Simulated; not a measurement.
# I on Mo(110): change of the work function, part 2 of 5

Aim: the work function of Mo(110) at several coverages of I (hollow site), and the dipole that each adsorbate carries.

Plane-wave DFT, PBE, built-in PAW (the session's first sound run).

So far, work function, upper face (eV): step 2 (the clean slab) 4.60.

## (3) Adsorbate added, k-mesh 4×4×1, coverage 0.111 ML

System of this step: Mo36I (I/Mo(110)). The cell holds 37 atoms: 36 Mo and 1 I. Cell: a = 8.184 Å, b = 8.184 Å, c = 27.301 Å, α = 90.0°, β = 90.0°, γ = 70.5°. Vacuum lies along c.

The clean slab as it ended is repeated in the plane and the adsorbate is set on one face; the cell's size fixes the coverage, and the k-mesh shrinks with it to keep the sampling density about even. Adsorbate and upper layers relax, since the dipole depends on the height.

input.yaml

```yaml
crystal:
  lattice:
    - [6.6821590821, -4.725, 0.0]
    - [6.6821590821, 4.725, 0.0]
    - [0.0, 0.0, 27.3009872468]
  atoms:
    - { symbol: Mo, position: [0.0, 0.0, 0.3296584083] }
    - { symbol: Mo, position: [0.1666666667, 0.1666666667, 0.4112447019] }
    - { symbol: Mo, position: [0.0, 0.0, 0.493645376] }
    - { symbol: Mo, position: [0.1666666667, 0.1666666667, 0.5722561501] }
    - { symbol: Mo, position: [0.0, 0.3333333333, 0.3296584083] }
    - { symbol: Mo, position: [0.1666666667, 0.5, 0.4112447019] }
    - { symbol: Mo, position: [0.0, 0.3333333333, 0.493645376] }
    - { symbol: Mo, position: [0.1666666667, 0.5, 0.5722561501] }
    - { symbol: Mo, position: [0.0, 0.6666666667, 0.3296584083] }
    - { symbol: Mo, position: [0.1666666667, 0.8333333333, 0.4112447019] }
    - { symbol: Mo, position: [0.0, 0.6666666667, 0.493645376] }
    - { symbol: Mo, position: [0.1666666667, 0.8333333333, 0.5722561501] }
    - { symbol: Mo, position: [0.3333333333, 0.0, 0.3296584083] }
    - { symbol: Mo, position: [0.5, 0.1666666667, 0.4112447019] }
    - { symbol: Mo, position: [0.3333333333, 0.0, 0.493645376] }
    - { symbol: Mo, position: [0.5, 0.1666666667, 0.5722561501] }
    - { symbol: Mo, position: [0.3333333333, 0.3333333333, 0.3296584083] }
    - { symbol: Mo, position: [0.5, 0.5, 0.4112447019] }
    - { symbol: Mo, position: [0.3333333333, 0.3333333333, 0.493645376] }
    - { symbol: Mo, position: [0.5, 0.5, 0.5722561501] }
    - { symbol: Mo, position: [0.3333333333, 0.6666666667, 0.3296584083] }
    - { symbol: Mo, position: [0.5, 0.8333333333, 0.4112447019] }
    - { symbol: Mo, position: [0.3333333333, 0.6666666667, 0.493645376] }
    - { symbol: Mo, position: [0.5, 0.8333333333, 0.5722561501] }
    - { symbol: Mo, position: [0.6666666667, 0.0, 0.3296584083] }
    - { symbol: Mo, position: [0.8333333333, 0.1666666667, 0.4112447019] }
    - { symbol: Mo, position: [0.6666666667, 0.0, 0.493645376] }
    - { symbol: Mo, position: [0.8333333333, 0.1666666667, 0.5722561501] }
    - { symbol: Mo, position: [0.6666666667, 0.3333333333, 0.3296584083] }
    - { symbol: Mo, position: [0.8333333333, 0.5, 0.4112447019] }
    - { symbol: Mo, position: [0.6666666667, 0.3333333333, 0.493645376] }
    - { symbol: Mo, position: [0.8333333333, 0.5, 0.5722561501] }
    - { symbol: Mo, position: [0.6666666667, 0.6666666667, 0.3296584083] }
    - { symbol: Mo, position: [0.8333333333, 0.8333333333, 0.4112447019] }
    - { symbol: Mo, position: [0.6666666667, 0.6666666667, 0.493645376] }
    - { symbol: Mo, position: [0.8333333333, 0.8333333333, 0.5722561501] }
    - { symbol: I, position: [0.28, 0.28, 0.6703415917] }
kpoints:
  mp_grid: { grid: [4, 4, 1] }
hamiltonian:
  xc: pbe
scf:
  occupations: { method: fermi_dirac, width: 0.1 }
  convergence: { dr2_threshold: 1.0e-08 }
efield:
  axis: 3
  dipole_correction: true
  ramp_position: 0.97
  ramp_width: 0.06
relax:
  f_tol: 0.02
  max_steps: 60
  constraints:
    - { sites: [0, 1, 4, 5, 8, 9, 12, 13, 16, 17, 20, 21, 24, 25, 28, 29, 32, 33] }
output:
  bader: true
  write_potential: true
  write_density: true
  volumetric_format: npy
```

Run with:

```bash
> dft run input.yaml --threads 4 --pin off --max-ram 12288MiB --backend cpu --events-out ev --progress --plain --runs-dir out
```

Numbers of over 12 decimals in the logs are rounded to 6 here.

Log:

```text
[...]
Crystal: 37 atoms, lattice volume = 1723.959 Å³
Basis set: ecut = 420 eV, 33751 PW (Γ), exchange–correlation on 120×120×384 points (8 copies of the dense FFT grid, shifted against one another)
Bands: 313, of which v1, the nominal top of the filled ones, is band 261 counted from 1 (260 counted from 0)
Symmetry: 2 space group operations
[...]
k-points: 7 of 16 (time reversal used)
[...]
SCF iter   1: F=—  HF=-185909.823200 eV  |F-HF|=—  |Δ(HF+E_count)|=         —  Δρ=4.10e-3  dr2=2.22e0  ethr=1.77e-3  p=0.109 e·Å  D=1.15e-2 V/Å  ΔV_dip=-0.31 eV  dr2_dipole=2.65e-1  V_vac-E_F(+/−)=4.51/4.83 eV  ⟨swp⟩=10.0  Hψ=11106  notcnv=0
[...]
SCF iter  10: F=-185909.762128 eV  HF=-185909.762128 eV  |F-HF|=1.47e-8  |Δ(HF+E_count)|=   3.59e-8  Δρ=3.36e-7  dr2=3.76e-9  ethr=1.92e-12  p=0.040 e·Å  D=4.17e-3 V/Å  ΔV_dip=-0.11 eV  dr2_dipole=7.82e-11  V_vac-E_F(+/−)=4.56/4.67 eV  ⟨swp⟩=10.3  Hψ=15268  notcnv=0
SCF 1 converged in 10 iterations: F = -185909.762128 eV  dr2 = 3.76e-9
[...]
relax step   1: F+E_penalty+E_count = -185909.76212819 eV  Δ(F+E_penalty+E_count) = +0.000e0 eV  max|allowed force component| = 1.336e0 eV/Å  Δτ_max = 0.0000 Å  (10 SCF iters, accepted)
[...]
SCF iter  10: F=-185910.032908 eV  HF=-185910.032908 eV  |F-HF|=6.52e-9  |Δ(HF+E_count)|=   1.98e-8  Δρ=2.29e-7  dr2=1.83e-9  ethr=1.92e-12  p=0.113 e·Å  D=1.19e-2 V/Å  ΔV_dip=-0.33 eV  dr2_dipole=3.29e-12  V_vac-E_F(+/−)=4.35/4.67 eV  ⟨swp⟩=10.3  Hψ=15069  notcnv=0
SCF 2 converged in 10 iterations: F = -185910.032908 eV  dr2 = 1.83e-9
relax step   2: F+E_penalty+E_count = -185910.03290805 eV  Δ(F+E_penalty+E_count) = -2.708e-1 eV  max|allowed force component| = 7.299e-1 eV/Å  Δτ_max = 0.1937 Å  (10 SCF iters, accepted)
SCF iter   1: F=—  HF=-185910.105421 eV  |F-HF|=—  |Δ(HF+E_count)|=         —  Δρ=2.55e-3  dr2=1.65e-1  ethr=4.84e-4  p=0.113 e·Å  D=1.19e-2 V/Å  ΔV_dip=-0.33 eV  dr2_dipole=1.75e-2  V_vac-E_F(+/−)=4.34/4.67 eV  ⟨swp⟩=5.6  Hψ=5366  notcnv=0
[...]
SCF iter   9: F=-185910.079841 eV  HF=-185910.079841 eV  |F-HF|=1.66e-8  |Δ(HF+E_count)|=   6.72e-8  Δρ=4.22e-7  dr2=6.76e-9  ethr=1.92e-12  p=0.160 e·Å  D=1.68e-2 V/Å  ΔV_dip=-0.46 eV  dr2_dipole=1.72e-10  V_vac-E_F(+/−)=4.21/4.67 eV  ⟨swp⟩=8.4  Hψ=17032  notcnv=0
SCF 3 converged in 9 iterations: F = -185910.079841 eV  dr2 = 6.76e-9
relax step   3: F+E_penalty+E_count = -185910.07984126 eV  Δ(F+E_penalty+E_count) = -4.693e-2 eV  max|allowed force component| = 4.880e-1 eV/Å  Δτ_max = 0.1980 Å  (9 SCF iters, accepted)
[...]
relax step   4: F+E_penalty+E_count = -185910.09773457 eV  Δ(F+E_penalty+E_count) = -1.789e-2 eV  max|allowed force component| = 1.485e-1 eV/Å  Δτ_max = 0.1572 Å  (9 SCF iters, accepted)
[...]
relax step   5: F+E_penalty+E_count = -185910.10516652 eV  Δ(F+E_penalty+E_count) = -7.432e-3 eV  max|allowed force component| = 5.059e-2 eV/Å  Δτ_max = 0.1035 Å  (8 SCF iters, accepted)
SCF iter   1: F=—  HF=-185910.102774 eV  |F-HF|=—  |Δ(HF+E_count)|=         —  Δρ=2.26e-4  dr2=9.56e-4  ethr=6.42e-7  p=0.150 e·Å  D=1.58e-2 V/Å  ΔV_dip=-0.43 eV  dr2_dipole=5.53e-6  V_vac-E_F(+/−)=4.24/4.67 eV  ⟨swp⟩=3.0  Hψ=5204  notcnv=0
[...]
SCF iter   7: F=-185910.105633 eV  HF=-185910.105633 eV  |F-HF|=7.77e-9  |Δ(HF+E_count)|=   3.29e-8  Δρ=3.01e-7  dr2=2.85e-9  ethr=1.92e-12  p=0.152 e·Å  D=1.60e-2 V/Å  ΔV_dip=-0.44 eV  dr2_dipole=1.95e-11  V_vac-E_F(+/−)=4.24/4.67 eV  ⟨swp⟩=10.3  Hψ=15428  notcnv=0
SCF 6 converged in 7 iterations: F = -185910.105633 eV  dr2 = 2.85e-9
relax step   6: F+E_penalty+E_count = -185910.10563317 eV  Δ(F+E_penalty+E_count) = -4.666e-4 eV  max|allowed force component| = 6.587e-3 eV/Å  Δτ_max = 0.0129 Å  (7 SCF iters, accepted)
NSCF: frozen V_eff on 7 k-points
[...]
SCF converged after 7 iterations
Free energy (F): -185910.105633 eV
[...]
Internal energy: -185909.059707 eV  (E = F + TS)
E sigma→0 (E₀):  -185909.582670 eV
Entropy (-TS):   -1.045927 eV (-28.268 meV/atom)
Fermi energy:    4.239776 eV
Dipole field:    D = 0.015978 V/Å  (p = 0.152230 e·Å, saw-weighted, corrected)
Work function:   Φ+ = 4.2369 eV   Φ− = 4.6731 eV
[...]
--- Forces (eV/Å), atoms counted from 1 ---
  atom   1  Mo     0.00540025    -0.00000000     0.51456895
  atom   2  Mo     0.04884738    -0.00000000    -0.46630776
  atom   3  Mo    -0.00107380     0.00000000    -0.00311319
  atom   4  Mo    -0.00122953     0.00000000     0.00222121
  atom   5  Mo    -0.00065002    -0.01567029     0.49164880
  atom   6  Mo    -0.00262395    -0.00879505    -0.44033083
  atom   7  Mo    -0.00053063     0.00658692    -0.00211945
  atom   8  Mo    -0.00077114     0.00161531    -0.00305033
  atom   9  Mo    -0.00003482    -0.02373185     0.50465583
  atom  10  Mo     0.05100467     0.01403952    -0.53195477
  atom  11  Mo     0.00088094    -0.00304523     0.00445652
  atom  12  Mo     0.00110000    -0.00084494     0.00510874
  atom  13  Mo    -0.00065002     0.01567029     0.49164880
  atom  14  Mo    -0.00262395     0.00879505    -0.44033083
  atom  15  Mo    -0.00053063    -0.00658692    -0.00211945
  atom  16  Mo    -0.00077114    -0.00161531    -0.00305033
  atom  17  Mo    -0.00968799     0.00000000     0.49612312
  atom  18  Mo    -0.02796186     0.00000000    -0.52238610
  atom  19  Mo    -0.00158322    -0.00000000     0.00091771
  atom  20  Mo     0.00426672    -0.00000000    -0.00653465
  atom  21  Mo    -0.00573324    -0.01146946     0.49644707
  atom  22  Mo    -0.04373788    -0.00011745    -0.52563083
  atom  23  Mo     0.00063474     0.00328108     0.00001297
  atom  24  Mo    -0.00024397     0.00388528    -0.00060789
  atom  25  Mo    -0.00003482     0.02373185     0.50465583
  atom  26  Mo     0.05100467    -0.01403952    -0.53195477
  atom  27  Mo     0.00088094     0.00304523     0.00445652
  atom  28  Mo     0.00110000     0.00084494     0.00510874
  atom  29  Mo    -0.00573324     0.01146946     0.49644707
  atom  30  Mo    -0.04373788     0.00011745    -0.52563083
  atom  31  Mo     0.00063474    -0.00328108     0.00001297
  atom  32  Mo    -0.00024397    -0.00388528    -0.00060789
  atom  33  Mo     0.01692642    -0.00000000     0.50674978
  atom  34  Mo    -0.03302633     0.00000000    -0.51537313
  atom  35  Mo    -0.00124062    -0.00000000     0.00034710
  atom  36  Mo    -0.00029346    -0.00000000    -0.00490403
  atom  37  I      0.00204295     0.00000000     0.00039924
  max |Σ_I F_I| component: 2.37e-5 eV/Å
--- Band table (eV; the first three rows and the last of 7) ---
  k-point 0: bands = [... 257 lower, 4.0535, 4.2060, 4.3467, 4.5256, 4.5621, 4.5927, 4.5962, 4.7866, ... 48 higher]
  k-point 1: bands = [... 257 lower, 4.1673, 4.2439, 4.3941, 4.4469, 4.5004, 4.5488, 4.5797, 4.6641, ... 48 higher]
  k-point 2: bands = [... 257 lower, 4.1623, 4.2168, 4.2270, 4.2587, 4.3440, 4.3893, 4.4862, 4.5297, ... 48 higher]
  k-point 6: bands = [... 257 lower, 3.7597, 3.7768, 3.8090, 3.8166, 3.8738, 3.9928, 4.0376, 4.0548, ... 48 higher]
--- Relaxed structure (6 steps of the walk, 6 accepted, 0 SCFs on fresh bases) ---
  F+E_penalty+E_count = -185910.10563317 eV   max|allowed force component| = 6.587e-3 eV/Å
  atoms:
    - { symbol: Mo, position: [0.0, 0.0, 0.329658] }
    - { symbol: Mo, position: [0.1666666667, 0.1666666667, 0.4112447019] }
    - { symbol: Mo, position: [0.000746179, 0.000746179, 0.493577] }
    - { symbol: Mo, position: [0.161637, 0.161637, 0.574218] }
    - { symbol: Mo, position: [0.0, 0.333333, 0.329658] }
    - { symbol: Mo, position: [0.166667, 0.5, 0.4112447019] }
    - { symbol: Mo, position: [0.000552259, 0.334127, 0.494036] }
    - { symbol: Mo, position: [0.167343, 0.502045, 0.573054] }
    - { symbol: Mo, position: [-5.551115123125783e-17, 0.666667, 0.329658] }
    - { symbol: Mo, position: [0.166667, 0.8333333333, 0.4112447019] }
    - { symbol: Mo, position: [-0.001602, 0.668992, 0.492845] }
    - { symbol: Mo, position: [0.168036, 0.832815, 0.572432] }
    - { symbol: Mo, position: [0.333333, 0.0, 0.329658] }
    - { symbol: Mo, position: [0.5, 0.166667, 0.4112447019] }
    - { symbol: Mo, position: [0.334127, 0.000552259, 0.494036] }
    - { symbol: Mo, position: [0.502045, 0.167343, 0.573054] }
    - { symbol: Mo, position: [0.333333, 0.333333, 0.329658] }
    - { symbol: Mo, position: [0.5, 0.5, 0.4112447019] }
    - { symbol: Mo, position: [0.333116, 0.333116, 0.493661] }
    - { symbol: Mo, position: [0.503454, 0.503454, 0.572638] }
    - { symbol: Mo, position: [0.3333333333, 0.666667, 0.329658] }
    - { symbol: Mo, position: [0.500000, 0.833333, 0.4112447019] }
    - { symbol: Mo, position: [0.332498, 0.666311, 0.493741] }
    - { symbol: Mo, position: [0.499732, 0.832566, 0.572123] }
    - { symbol: Mo, position: [0.666667, -5.551115123125783e-17, 0.329658] }
    - { symbol: Mo, position: [0.8333333333, 0.166667, 0.4112447019] }
    - { symbol: Mo, position: [0.668992, -0.001602, 0.492845] }
    - { symbol: Mo, position: [0.832815, 0.168036, 0.572432] }
    - { symbol: Mo, position: [0.666667, 0.3333333333, 0.329658] }
    - { symbol: Mo, position: [0.833333, 0.500000, 0.4112447019] }
    - { symbol: Mo, position: [0.666311, 0.332498, 0.493741] }
    - { symbol: Mo, position: [0.832566, 0.499732, 0.572123] }
    - { symbol: Mo, position: [0.6666666667, 0.6666666667, 0.329658] }
    - { symbol: Mo, position: [0.8333333333, 0.8333333333, 0.4112447019] }
    - { symbol: Mo, position: [0.666121, 0.666121, 0.493755] }
    - { symbol: Mo, position: [0.834024, 0.834024, 0.571578] }
    - { symbol: I, position: [0.290089, 0.290089, 0.657584] }
--- Bader charges: 37 sites ---
  site symbol  charge [e]  shift [e]
     0     Mo     -0.0530     0.0000
     1     Mo      0.0532     0.0000
     2     Mo      0.0613     0.0000
     3     Mo      0.0727     0.0001
     4     Mo     -0.0524     0.0000
     5     Mo      0.0507     0.0000
     6     Mo      0.0562     0.0000
     7     Mo      0.0451     0.0001
     8     Mo     -0.0530     0.0000
     9     Mo      0.0490     0.0000
    10     Mo      0.0424     0.0000
    11     Mo     -0.0503     0.0000
    12     Mo     -0.0525     0.0000
    13     Mo      0.0507     0.0000
    14     Mo      0.0561     0.0000
    15     Mo      0.0451     0.0001
    16     Mo     -0.0545     0.0000
    17     Mo      0.0498     0.0000
    18     Mo      0.0485     0.0000
    19     Mo     -0.0089     0.0000
    20     Mo     -0.0534     0.0000
    21     Mo      0.0473     0.0000
    22     Mo      0.0645     0.0000
    23     Mo     -0.0373     0.0000
    24     Mo     -0.0530     0.0000
    25     Mo      0.0490     0.0000
    26     Mo      0.0424     0.0000
    27     Mo     -0.0504     0.0000
    28     Mo     -0.0534     0.0000
    29     Mo      0.0473     0.0000
    30     Mo      0.0645     0.0000
    31     Mo     -0.0373     0.0000
    32     Mo     -0.0525     0.0000
    33     Mo      0.0486     0.0000
    34     Mo      0.0696     0.0000
    35     Mo     -0.0500     0.0000
    36      I     -0.4023     0.0002
  estimated error of the sums over rays = 6.7e-4 e
```

It took 20 min on 4 threads of Arm Neoverse V1, shared host; peak memory 9.8 GiB.

Relaxation path:

```
step  energy less that of the first step (eV)  largest force component (eV/Å)
   1                                   0.0000                          1.3362
   2                                  -0.2708                          0.7299
   3                                  -0.3177                          0.4880
   4                                  -0.3356                          0.1485
   5                                  -0.3430                          0.0506
   6                                  -0.3435                          0.0066
```

The run keeps the 2 symmetry operations that it works with, so distortions that break them were not tested.

The atoms that moved most (Å):

| atom | dx | dy | dz | length |
| --- | --- | --- | --- | --- |
| I37 | 0.135 | 0.000 | -0.348 | 0.373 |
| Mo4 | -0.067 | 0.000 | 0.054 | 0.086 |
| Mo20 | 0.046 | 0.000 | 0.010 | 0.047 |
| Mo16 | 0.018 | -0.006 | 0.022 | 0.029 |
| Mo8 | 0.018 | 0.006 | 0.022 | 0.029 |
| Mo27 | 0.005 | -0.019 | -0.022 | 0.029 |
| Mo11 | 0.005 | 0.019 | -0.022 | 0.029 |
| Mo36 | 0.009 | 0.000 | -0.019 | 0.021 |

Final coordinates:

```xyz
37
Lattice="6.6822 -4.7250 0.0000 6.6822 4.7250 0.0000 0.0000 0.0000 27.3010" Properties=species:S:1:pos:R:3
Mo    0.0000    0.0000    9.0000
Mo    2.2274    0.0000   11.2274
Mo    0.0100    0.0000   13.4751
Mo    2.1602    0.0000   15.6767
Mo    2.2274    1.5750    9.0000
Mo    4.4548    1.5750   11.2274
Mo    2.2364    1.5761   13.4877
Mo    4.4730    1.5815   15.6449
Mo    4.4548    3.1500    9.0000
Mo    6.6822    3.1500   11.2274
Mo    4.4596    3.1686   13.4552
Mo    6.6878    3.1411   15.6280
Mo    2.2274   -1.5750    9.0000
Mo    4.4548   -1.5750   11.2274
Mo    2.2364   -1.5761   13.4877
Mo    4.4730   -1.5815   15.6449
Mo    4.4548    0.0000    9.0000
Mo    6.6822    0.0000   11.2274
Mo    4.4519    0.0000   13.4774
Mo    6.7283    0.0000   15.6336
Mo    6.6822    1.5750    9.0000
Mo    8.9095    1.5750   11.2274
Mo    6.6742    1.5773   13.4796
Mo    8.9026    1.5726   15.6195
Mo    4.4548   -3.1500    9.0000
Mo    6.6822   -3.1500   11.2274
Mo    4.4596   -3.1686   13.4552
Mo    6.6878   -3.1411   15.6280
Mo    6.6822   -1.5750    9.0000
Mo    8.9095   -1.5750   11.2274
Mo    6.6742   -1.5773   13.4796
Mo    8.9026   -1.5726   15.6195
Mo    8.9095    0.0000    9.0000
Mo   11.1369    0.0000   11.2274
Mo    8.9022    0.0000   13.4800
Mo   11.1462    0.0000   15.6046
I     3.8768    0.0000   17.9527
```

This step gave:

| Quantity | Value |
| --- | --- |
| energy at zero smearing | -185909.5827 eV |
| work function, upper face | 4.237 eV |
| work function, lower face | 4.673 eV |
| dipole along the normal | 0.1522 e·Å |
| step between the vacuum levels | -0.4362 eV |

Running mean over 2.227 Å of the planar mean; the ramp of the sawtooth is left out. Table of electron's electrostatic potential energy less the Fermi level by z:

```csv
z (Å),electron's electrostatic potential energy less the Fermi level (eV)
3.5,4.67
4.0,4.67
4.5,4.67
5.0,4.66
5.5,4.63
6.0,4.53
6.5,4.21
7.0,3.18
7.5,-0.144
8.0,-5.99
8.5,-10.8
9.0,-12.4
9.5,-12.6
10.0,-12.7
10.5,-12.8
11.0,-12.9
11.5,-12.9
12.0,-12.7
12.5,-12.7
13.0,-12.8
13.5,-13.0
14.0,-13.3
14.5,-13.6
15.0,-13.3
15.5,-12.8
16.0,-11.7
16.5,-8.08
17.0,-2.44
17.5,1.37
18.0,2.59
18.5,3.14
19.0,3.52
19.5,3.85
20.0,4.12
20.5,4.21
21.0,4.23
21.5,4.24
22.0,4.24
22.5,4.24
23.0,4.24
23.5,4.24
24.0,4.24
```

The relaxation took 6 steps and lowered the energy by 0.34 eV; the largest force on the free atoms ends at 0.0066 eV/Å.

The covered face has 4.24 eV, -0.36 eV against the clean one; the bare back face has moved by -0.02 eV, a measure of how thin the slab is.

(Part 2 of 5 ends here.)

[Logs are printed without paths, hosts, clocks, repeated set-up lines and the standing remarks that a program may print on its own settings, such as how far it seeks lower states.]

[Hosts, paths, dates, database ids (printed as entryN), source tags and the programs' standing remarks are cut or masked in the printed files.]

[Maps of the electrostatic potential energy from the program leave out the sawtooth potential of an applied field or a dipole correction, so their vacuum need not be flat; planar profiles and work functions include it.]
